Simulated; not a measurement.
# Current across vacuum gaps: Li(100) / 3.5 Å vacuum / Li(100) and others

Aim: how fast does the conductance fall with the vacuum gap, starting from Li(100) / 3.5 Å vacuum / Li(100)?

Program: an electronic-structure code. Level of theory: plane-wave DFT, PBEsol, PAW files; density and current solved under bias between two reservoirs (Landauer), atoms on ideal sites. Results are calculated unless marked as measured.

## (1) The starting structure

The cell holds 28 atoms: 28 Li. Its edges and angles: a = 3.510 Å, b = 3.510 Å, c = 63.130 Å, α = 90.0°, β = 90.0°, γ = 90.0°. It derives from Li. Regions: left lead, 14 atoms (14 Li); right lead, 14 atoms (14 Li). Vacuum lies along c.

## (2) The sweep at 3.5 Å

The density is solved on a 6×6 mesh with one point along the slab's normal, since vacuum closes the cell; the transmission takes a finer 12×12 mesh, because tunnelling weighs small parts of the zone. The current is taken at 300 K, and the energy step of 0.036 eV resolves that Fermi function; the density is filled with the wider smearing of 0.1 eV, which the coarser mesh needs. The outer part of each lead acts as a reservoir.

File input.yaml:

```yaml
crystal:
  lattice:
    - [3.51, 0.0, 0.0]
    - [0.0, 3.51, 0.0]
    - [0.0, 0.0, 63.13]
  atoms:
    - { symbol: Li, position: [0.0, 0.0, 0.1108823064] }
    - { symbol: Li, position: [0.5, 0.5, 0.1386820846] }
    - { symbol: Li, position: [0.0, 0.0, 0.1664818628] }
    - { symbol: Li, position: [0.5, 0.5, 0.1942816411] }
    - { symbol: Li, position: [0.0, 0.0, 0.2220814193] }
    - { symbol: Li, position: [0.5, 0.5, 0.2498811975] }
    - { symbol: Li, position: [0.0, 0.0, 0.2776809758] }
    - { symbol: Li, position: [0.5, 0.5, 0.305480754] }
    - { symbol: Li, position: [0.0, 0.0, 0.3332805322] }
    - { symbol: Li, position: [0.5, 0.5, 0.3610803105] }
    - { symbol: Li, position: [0.0, 0.0, 0.3888800887] }
    - { symbol: Li, position: [0.5, 0.5, 0.4166798669] }
    - { symbol: Li, position: [0.0, 0.0, 0.4444796452] }
    - { symbol: Li, position: [0.5, 0.5, 0.4722794234] }
    - { symbol: Li, position: [0.5, 0.5, 0.5277205766] }
    - { symbol: Li, position: [0.0, 0.0, 0.5555203548] }
    - { symbol: Li, position: [0.5, 0.5, 0.5833201331] }
    - { symbol: Li, position: [0.0, 0.0, 0.6111199113] }
    - { symbol: Li, position: [0.5, 0.5, 0.6389196895] }
    - { symbol: Li, position: [0.0, 0.0, 0.6667194678] }
    - { symbol: Li, position: [0.5, 0.5, 0.694519246] }
    - { symbol: Li, position: [0.0, 0.0, 0.7223190242] }
    - { symbol: Li, position: [0.5, 0.5, 0.7501188025] }
    - { symbol: Li, position: [0.0, 0.0, 0.7779185807] }
    - { symbol: Li, position: [0.5, 0.5, 0.8057183589] }
    - { symbol: Li, position: [0.0, 0.0, 0.8335181372] }
    - { symbol: Li, position: [0.5, 0.5, 0.8613179154] }
    - { symbol: Li, position: [0.0, 0.0, 0.8891176936] }
kpoints:
  mp_grid: { grid: [6, 6, 1] }
hamiltonian:
  xc: pbesol
scf:
  occupations: { method: fermi_dirac, width: 0.1 }
  max_iter: 80
output:
  current_voltage:
    leads: [[6, 8], [20, 22]]
    bias: [0.25, 0.5, 1.0]
    kmesh: [12, 12]
    de: 0.036
    electrode_ends: [13, 14]
  write_potential: true
  write_density: true
  volumetric_format: npy
  elf: true
```

Launch:

```
$ dft run input.yaml --threads 8 --pin off --max-ram 14336MiB --backend cpu --events-out ev --progress --plain --runs-dir out
```

Numbers of over 12 decimals in the logs are rounded to 6 here.

Log:

```text
Engine: dft, x86_64-unknown-linux-gnu
Pseudopotentials: kind: paw
Pseudopotential: Li, paw, valence charge 3, recommended cutoff 420 eV (normal), Li.paw
Functional definition: PBEsol
  exchange = pbesol_x
  correlation = pbesol_c
Crystal: 28 atoms, lattice volume = 777.768 Å³
Basis set: ecut = 420 eV, 15175 PW (Γ)
Bands: 70, of which v1, the nominal top of the filled ones, is band 42 counted from 1 (41 counted from 0)
Symmetry: 16 space group operations
Space group: P4/mmm (ITA 123), of the structure as read, at distance tolerance 9.2e-5 Å
k-points: 10 of 36
Non-local potential: Li, projectors of the file, l = 0: 3, l = 1: 2, l = 2: 1
PAW form: soft (Blöchl's): semilocal exchange-correlation on the pseudo side does not see the compensation charge
PAW one-centre angular grid: Li, 110 points (default); XC on 64 Gauss nodes
Initial density: superposition of atomic densities (neutral atoms: chi_scale 0, normalization atom), corrected by the library's trained network
Initial wavefunctions: pseudopotential atomic-orbital guess
Functional: x = pbesol(κ = 0.804, μ = 0.123457), c = pbesol(β = 0.046)
SCF iter   1: F=—  HF=-5682.978725 eV  |F-HF|=—  |Δ(HF+E_count)|=         —  Δρ=1.49e-3  dr2=9.31e-1  ethr=1.77e-3  ⟨swp⟩=14.4  Hψ=4991  notcnv=0  defer=44
preconditioner: auto → LDOS  [metal: Δε(μ)=0.047 eV  Ē_g=3.658 eV  σ=0.100 eV  W_gap=0.12  n_scr=80 (ndim 8)  ℏωp=7.0 eV  f_vac=0.164  D(μ)=13.98/eV (n_scr^D=56)  β→1.0]
SCF iter   2: F=—  HF=-5682.955159 eV  |F-HF|=—  |Δ(HF+E_count)|=   2.36e-2  Δρ=3.64e-4  dr2=1.46e-3  ethr=1.11e-3  ⟨swp⟩=1.5  Hψ=834  notcnv=0  defer=53
SCF iter   3: F=—  HF=-5682.954612 eV  |F-HF|=—  |Δ(HF+E_count)|=   5.47e-4  Δρ=6.47e-5  dr2=1.42e-4  ethr=1.74e-6  ⟨swp⟩=2.1  Hψ=987  notcnv=0  defer=53
SCF iter   4: F=—  HF=-5682.954610 eV  |F-HF|=—  |Δ(HF+E_count)|=   1.89e-6  Δρ=2.07e-5  dr2=1.31e-5  ethr=1.69e-7  ⟨swp⟩=1.5  Hψ=642  notcnv=0  defer=53
SCF iter   5: F=—  HF=-5682.954668 eV  |F-HF|=—  |Δ(HF+E_count)|=   5.81e-5  Δρ=3.67e-6  dr2=3.25e-7  ethr=1.56e-8  ⟨swp⟩=1.9  Hψ=707  notcnv=0  defer=53
SCF iter   6: F=-5682.954669 eV  HF=-5682.954669 eV  |F-HF|=6.16e-9  |Δ(HF+E_count)|=   3.79e-8  Δρ=7.77e-7  dr2=2.26e-8  ethr=1.19e-10  ⟨swp⟩=28.5  Hψ=3831  notcnv=0
SCF 1 converged in 6 iterations: F = -5682.954669 eV  dr2 = 2.26e-8
  greatest PAW one-centre occupation: 0.999 electrons in one spin orbital (limit 2), on the Li atom at site 26 (counted from 0), in its partial waves of l = 0
bias +0 V, iteration  1: dr2 9.46e-4 eV, mean Fermi level 0.0059 eV
bias +0 V, iteration  2: dr2 1.68e-5 eV, mean Fermi level 0.0073 eV
bias +0 V, iteration  3: dr2 1.48e-6 eV, mean Fermi level 0.0075 eV
bias +0 V, iteration  4: dr2 1.16e-7 eV, mean Fermi level 0.0077 eV
bias +0 V, iteration  5: dr2 4.54e-9 eV, mean Fermi level 0.0077 eV
bias +0.25 V, iteration  1: dr2 2.20e1 eV, mean Fermi level 0.0083 eV
bias +0.25 V, iteration  2: dr2 8.99e-3 eV, mean Fermi level 0.0051 eV
bias +0.25 V, iteration  3: dr2 4.75e-4 eV, mean Fermi level 0.0069 eV
bias +0.25 V, iteration  4: dr2 3.26e-6 eV, mean Fermi level 0.0068 eV
bias +0.25 V, iteration  5: dr2 1.62e-7 eV, mean Fermi level 0.0068 eV
bias +0.25 V, iteration  6: dr2 1.03e-8 eV, mean Fermi level 0.0068 eV
bias +0.5 V, iteration  1: dr2 9.01e-3 eV, mean Fermi level 0.0053 eV
bias +0.5 V, iteration  2: dr2 1.48e-4 eV, mean Fermi level 0.0054 eV
bias +0.5 V, iteration  3: dr2 1.98e-5 eV, mean Fermi level 0.0054 eV
bias +0.5 V, iteration  4: dr2 5.40e-7 eV, mean Fermi level 0.0054 eV
bias +0.5 V, iteration  5: dr2 1.14e-8 eV, mean Fermi level 0.0054 eV
bias +1 V, iteration  1: dr2 1.03e-1 eV, mean Fermi level 0.0002 eV
bias +1 V, iteration  2: dr2 1.03e-2 eV, mean Fermi level -0.0008 eV
bias +1 V, iteration  3: dr2 1.80e-3 eV, mean Fermi level -0.0012 eV
bias +1 V, iteration  4: dr2 9.49e-6 eV, mean Fermi level -0.0014 eV
bias +1 V, iteration  5: dr2 2.33e-6 eV, mean Fermi level -0.0013 eV
bias +1 V, iteration  6: dr2 1.10e-7 eV, mean Fermi level -0.0013 eV
bias +1 V, iteration  7: dr2 2.32e-8 eV, mean Fermi level -0.0013 eV
transmission: 82 of 784 steps passed
transmission: 166 of 784 steps passed
[...]
transmission: 784 of 784 steps passed
WARN: The output density's exchange-correlation potential varies sharply where the density is thin. Do not read a vacuum level from v_tot or v_xc, or from such a field of the output density. On a cell that repeats whose density bears no net charge and no dipole along the vacuum's axis use v_es (v_loc + v_h of the components); under efield.dipole_correction with no amplitude use v_es + v_field, which holds any externa [...]
SCF converged after 6 iterations
Free energy (F): -5682.954669 eV
Harris-Foulkes:  -5682.954669 eV  (|F-HF|=6.16e-9)
Internal energy: -5682.498455 eV  (E = F + TS)
E sigma→0 (E₀):  -5682.726562 eV
Entropy (-TS):   -0.456214 eV (-16.293 meV/atom)
Fermi energy:    0.006954 eV
--- Per-component energies (eV) ---
  E_band       = -2617.518962
  E_kinetic    = 583.931875
  E_local      = -21819.388109  (includes V_loc(G=0)·N_el)
  E_nonlocal   = -930.500470
  E_hartree    = 10112.727209
  E_xc         = -271.929270
  E_vxc        = -351.923354  (∫ρ·V_xc dr)
  E_paw        = -548.290250  (= ΣΔE_a)
  E_vpaw       = -325.084024  (= ΣTr[D̂ρ^β])
  E_aug_tail   = 0.000318  (compensation charges beyond the density's cutoff)
  E_ewald      = 7190.950241
  E_smearing   = -0.456214  (= −TS)
  E_closure    = -0.000000  (closes the sum)
  Σ components = -5682.954669   (vs F -5682.954669, Δ=0.00e0)
--- Band table (eV; the first three rows and the last of 10) ---
  k-point 0: bands = [... 38 lower, -2.0717, -1.9292, -1.5799, -1.3734, -1.0320, -0.7533, -0.4253, -0.0781, ... 24 higher]
  k-point 1: bands = [... 38 lower, -1.8149, -1.6785, -1.3253, -1.1273, -0.7820, -0.5138, -0.1833, 0.1513, ... 24 higher]
  k-point 2: bands = [... 38 lower, -1.0632, -0.9476, -0.6004, -0.4364, -0.1104, 0.1022, 0.3789, 0.6107, ... 24 higher]
  k-point 9: bands = [... 38 lower, 0.7660, 0.7660, 1.0979, 1.0979, 1.1392, 1.1392, 1.5522, 1.5522, ... 24 higher]
--- Current–voltage curve ---
  leads      : [6, 8] from 7.00 to 29.81 and [20, 22] from 33.32 to 56.13 Å, reservoirs outside 21.52 and 41.61
  electrodes : end at 29.81 and 33.32 Å
  density    : 121 bands, filled at a thermal energy of 1.000e-1 eV; current at 300 K
  bias (V)   current (A)   every other point   every other energy   edges, levels   drop (V)   electrons moved   misfit (meV)   iterations
        +0      0.0000e0            0.0000e0             0.0000e0        0.0000e0     +0.000            0.00e0           18.2   5
     +0.25     1.3068e-5           1.3155e-5            1.3046e-5      3.8980e-10     +0.152           2.92e-3           18.8   6
      +0.5     2.5680e-5           2.5683e-5            2.5751e-5       7.2071e-9     +0.310           5.44e-3           22.1   5
        +1     4.6224e-5           4.6720e-5            4.6215e-5       3.2522e-9     +0.652           8.90e-3           63.4   7
  At 0 V the conductance is 5.2694e-5 S, 4.2771e14 S/m².
```

The job ended after 95 s (8 threads of AMD EPYC 9R45, shared host; peak memory 4.8 GiB; 9.7 min of CPU time).

Reading the cycles: dr2 is the Hartree energy of the density residual (eV), the measure of convergence; HF is the Harris–Foulkes estimate of the energy, which meets the free energy F at convergence.

This step gave:

```yaml
free_energy: -5682.9547 eV
energy_at_zero_smearing: -5682.7266 eV
fermi_energy: 0.006954 eV
conductance_at_0_v: 4.28e14 S/m²
conductance_at_0_v_per_cell: 0.6801 G₀
current_at_0p25_v: 1.31e-5 A
voltage_drop_at_0p25_v: 0.1521 V
current_at_0p5_v: 2.57e-5 A
voltage_drop_at_0p5_v: 0.3103 V
current_at_1_v: 4.62e-5 A
voltage_drop_at_1_v: 0.6525 V
cell_area: 12.32 Å²
i_v_at_the_lowest_positive_bias_per_cell: 0.6746 G₀
```

Cell area 12.320 Å². Current through one cell, I against bias:

```csv
bias (V),"current through one cell, I (μA)"
0.000,0
0.250,13.1
0.500,25.7
1.000,46.2
```

Curves for up to five of the biases; the window between the two Fermi levels is ±V/2. Transmission per spin, zone mean against energy, zero at the mean Fermi level; read off at these points:

```csv
energy (eV),0 V,0.25 V,0.5 V,1 V
-0.792,-,-,-,0.404
-0.720,-,-,-,0.421
-0.648,-,-,-,0.394
-0.612,-,-,-,0.456
-0.540,-,-,0.497,0.472
-0.468,-,-,0.472,0.449
-0.396,-,0.537,0.538,0.524
-0.360,-,0.558,0.549,0.533
-0.288,0.583,0.553,0.580,0.545
-0.216,0.577,0.560,0.598,0.578
-0.180,0.612,0.615,0.606,0.543
-0.144,0.583,0.622,0.563,0.602
-0.108,0.647,0.638,0.629,0.626
-0.036,0.670,0.670,0.661,0.635
0.000,0.674,0.686,0.677,0.637
0.036,0.698,0.698,0.693,0.647
0.108,0.730,0.724,0.722,0.606
0.144,0.735,0.679,0.725,0.673
0.180,0.749,0.751,0.730,0.608
0.216,0.731,0.743,0.729,0.667
0.288,0.765,0.753,0.703,0.626
0.360,-,0.744,0.722,0.629
0.396,-,0.749,0.716,0.586
0.468,-,-,0.688,0.642
0.540,-,-,0.676,0.610
0.612,-,-,-,0.624
0.648,-,-,-,0.628
0.720,-,-,-,0.611
0.792,-,-,-,0.594
```

The open channels of the leads at 0 V, zone mean by energy, zero at the Fermi level:

```csv
energy (eV),channels left,channels right
-0.288,1.03,1.03
-0.252,1.03,1.03
-0.216,1.03,1.03
-0.180,1.12,1.12
-0.144,1.12,1.12
-0.108,1.17,1.17
-0.072,1.17,1.17
-0.036,1.17,1.17
0.000,1.23,1.23
0.036,1.23,1.23
0.072,1.17,1.17
0.108,1.23,1.23
0.144,1.28,1.28
0.180,1.28,1.28
0.216,1.23,1.23
0.252,1.34,1.34
0.288,1.34,1.34
```

Table of Hartree potential energy less that at 0 V, planar mean by z:

```csv
z (Å),0.25 V (eV),0.5 V (eV),1 V (eV)
2.5,0.0613,0.122,0.244
5.0,0.115,0.230,0.460
7.5,0.124,0.248,0.492
10.0,0.119,0.238,0.476
12.5,0.112,0.224,0.449
15.0,0.0897,0.182,0.376
17.5,0.0886,0.178,0.357
20.0,0.0743,0.153,0.320
22.5,0.0704,0.145,0.298
25.0,0.0884,0.175,0.345
27.5,0.0779,0.157,0.319
30.0,0.0613,0.122,0.246
32.5,-0.0367,-0.0623,-0.0704
35.0,-0.0855,-0.172,-0.338
37.5,-0.0770,-0.146,-0.262
40.0,-0.0753,-0.156,-0.355
42.5,-0.0807,-0.165,-0.341
45.0,-0.0806,-0.164,-0.345
47.5,-0.0911,-0.189,-0.404
50.0,-0.108,-0.219,-0.445
52.5,-0.118,-0.239,-0.486
55.0,-0.124,-0.249,-0.501
57.5,-0.121,-0.245,-0.494
60.0,-0.0728,-0.148,-0.300
62.5,-0.0135,-0.0289,-0.0597
```

Electrostatic potential energy in the ca plane at fractional y = 0.000, with atoms of Li within 0.2 Å of it. With pseudopotentials it is smooth inside the atoms' cores, unlike the true potential.

Ten even steps from '0' (-28 eV) to '9' (3 eV), each cell a mean:
```
40048999973015899986102799998400378999999999
86578999987568999998657899999755789999999999
98899999999899999999989999999988899999999999
99999999999999999999999999999999999999999999
99999999999999999999999999999999999999999999
99999999999999999999999999999999999999999999
88889999998888999998888999999887889999999999
62268999985237899997324899998622589999999999
30027999971005899985001699998300278999999999
```
Columns run along c (16.0 Å, from fractional 0.71 to 0.97 of the cell; values clipped at the 3rd and 97th percentile), rows up along a (3.5 Å). Atoms in or near the plane, at fractional coordinates: Li at (0.72, 0.00), Li at (0.78, 0.00), Li at (0.83, 0.00), Li at (0.89, 0.00).

ELF in the ca plane at fractional y = 0.000, with atoms of Li within 0.2 Å of it. It is the smooth field of the valence electrons, not physical close to the nuclei.

Ten even steps from '0' (0.01 × 1e-1) to '9' (9.86 × 1e-1), each cell a mean:
```
28930465304971156510795025650289400110000000
00101566410100356530010146663001001211000000
31135666642123566654212456666421234321000000
65566666666566666666656666667777665421000000
66666666666666666666666666667777765421000000
54456666654445666665444566667654554321000000
10013566530001466642000256664100012211000000
04510466301530256520362035651045100110000000
39950365206992146511897025640399600110000000
```
Columns run along c (16.0 Å, from fractional 0.71 to 0.97 of the cell), rows up along a (3.5 Å). Atoms in or near the plane, at fractional coordinates: Li at (0.72, 0.00), Li at (0.78, 0.00), Li at (0.83, 0.00), Li at (0.89, 0.00).

Valence density in the ca plane at fractional y = 0.000, with atoms of Li within 0.2 Å of it. It is the smooth field of the valence electrons, not physical close to the nuclei.

Ten steps, logarithmic in the rise over the least value, from '0' (0.0 e/Å³) to '9' (7.5 e/Å³), each cell a mean:
```
38841111115873111112786111111488400000000000
12211111111221111111121111111122100000000000
11111111111111111111111111111110000000000000
11111111111111111111111111111110000000000000
11111111111111111111111111111110000000000000
11111111111111111111111111111110000000000000
11111111111111111111111111111111000000000000
25521111113651111111463111111255200000000000
59961111116984111113897211111599500000000000
```
Columns run along c (16.0 Å, from fractional 0.71 to 0.97 of the cell), rows up along a (3.5 Å). Atoms in or near the plane, at fractional coordinates: Li at (0.72, 0.00), Li at (0.78, 0.00), Li at (0.83, 0.00), Li at (0.89, 0.00).

I/V at 0.25 V is 0.6746 G0 per cell.

By hand: at 1 V the transmission averages 0.596 per spin between −V/2 and V/2, so I ≈ G0 T V = 7.748×10⁻⁵ S × 0.596 × 1 V = 4.6e-5 A, against 4.6e-5 A from the program's sum.

## (3) The sweep at 4.5 Å, gap 4.5 A, plane to plane

The gap changes to 4.5 Å.

The cell differs from the one that the last finished run ended in (c 63.130 → 64.130 Å).

File input.yaml:

```yaml
crystal:
  lattice:
    - [3.51, 0.0, 0.0]
    - [0.0, 3.51, 0.0]
    - [0.0, 0.0, 64.13]
  atoms:
    - { symbol: Li, position: [0.0, 0.0, 0.1091532824] }
    - { symbol: Li, position: [0.5, 0.5, 0.1365195696] }
    - { symbol: Li, position: [0.0, 0.0, 0.1638858569] }
    - { symbol: Li, position: [0.5, 0.5, 0.1912521441] }
    - { symbol: Li, position: [0.0, 0.0, 0.2186184313] }
    - { symbol: Li, position: [0.5, 0.5, 0.2459847185] }
    - { symbol: Li, position: [0.0, 0.0, 0.2733510058] }
    - { symbol: Li, position: [0.5, 0.5, 0.300717293] }
    - { symbol: Li, position: [0.0, 0.0, 0.3280835802] }
    - { symbol: Li, position: [0.5, 0.5, 0.3554498675] }
    - { symbol: Li, position: [0.0, 0.0, 0.3828161547] }
    - { symbol: Li, position: [0.5, 0.5, 0.4101824419] }
    - { symbol: Li, position: [0.0, 0.0, 0.4375487291] }
    - { symbol: Li, position: [0.5, 0.5, 0.4649150164] }
    - { symbol: Li, position: [0.5, 0.5, 0.5350849836] }
    - { symbol: Li, position: [0.0, 0.0, 0.5624512709] }
    - { symbol: Li, position: [0.5, 0.5, 0.5898175581] }
    - { symbol: Li, position: [0.0, 0.0, 0.6171838453] }
    - { symbol: Li, position: [0.5, 0.5, 0.6445501325] }
    - { symbol: Li, position: [0.0, 0.0, 0.6719164198] }
    - { symbol: Li, position: [0.5, 0.5, 0.699282707] }
    - { symbol: Li, position: [0.0, 0.0, 0.7266489942] }
    - { symbol: Li, position: [0.5, 0.5, 0.7540152815] }
    - { symbol: Li, position: [0.0, 0.0, 0.7813815687] }
    - { symbol: Li, position: [0.5, 0.5, 0.8087478559] }
    - { symbol: Li, position: [0.0, 0.0, 0.8361141431] }
    - { symbol: Li, position: [0.5, 0.5, 0.8634804304] }
    - { symbol: Li, position: [0.0, 0.0, 0.8908467176] }
kpoints:
  mp_grid: { grid: [6, 6, 1] }
hamiltonian:
  xc: pbesol
scf:
  occupations: { method: fermi_dirac, width: 0.1 }
  max_iter: 80
output:
  current_voltage:
    leads: [[6, 8], [20, 22]]
    bias: [0.25, 0.5, 1.0]
    kmesh: [12, 12]
    de: 0.036
    electrode_ends: [13, 14]
  write_potential: true
  write_density: true
  volumetric_format: npy
```

Log:

```text
[...]
Crystal: 28 atoms, lattice volume = 790.088 Å³
Basis set: ecut = 420 eV, 15419 PW (Γ)
Bands: 70, of which v1, the nominal top of the filled ones, is band 42 counted from 1 (41 counted from 0)
Symmetry: 16 space group operations
[...]
k-points: 10 of 36
[...]
k-point 2: bands = [... 38 lower, -1.0678, -1.0138, -0.5953, -0.5095, -0.1076, 0.0211, 0.3656, 0.5275, ... 24 higher]
  k-point 9: bands = [... 38 lower, 0.7161, 0.7161, 1.0702, 1.0702, 1.0839, 1.0839, 1.5312, 1.5312, ... 24 higher]
--- Current–voltage curve ---
[...]
electrodes : end at 29.82 and 34.31 Å
  density    : 123 bands, filled at a thermal energy of 1.000e-1 eV; current at 300 K
[...]
At 0 V the conductance is 2.9424e-5 S, 2.3883e14 S/m².
[key lines of the parts left out:]
SCF converged after 6 iterations
Free energy (F): -5682.810961 eV
Fermi energy:    -0.033186 eV
```

The job ended after 97 s (8 threads; peak memory 4.7 GiB).

Numbers from this step:

| Item | Value |
| --- | --- |
| free energy | -5682.8110 eV |
| energy at zero smearing | -5682.5814 eV |
| Fermi energy | -0.03319 eV |
| conductance at 0 V | 2.39e14 S/m² |
| conductance at 0 V per cell | 0.3798 G₀ |
| current at 0.25 V | 7.35e-6 A |
| voltage drop at 0.25 V | 0.2006 V |
| current at 0.5 V | 1.46e-5 A |
| voltage drop at 0.5 V | 0.4009 V |
| current at 1 V | 2.73e-5 A |
| voltage drop at 1 V | 0.8060 V |
| I/V at the lowest positive bias, per cell | 0.3795 G₀ |

Cell area 12.320 Å². The current through one cell, I by bias:

```csv
bias (V),"current through one cell, I (μA)"
0.000,0
0.250,7.35
0.500,14.6
1.000,27.3
```

I/V at 0.25 V is 0.3795 G0 per cell, against 0.6746 at 3.5 Å.

[end of part 1 of 2]

[Logs are printed without paths, hosts, clocks, repeated set-up lines and the standing remarks that a program may print on its own settings, such as how far it seeks lower states.]

[Hosts, paths, dates, database ids (printed as entryN), source tags and the programs' standing remarks are cut or masked in the printed files.]
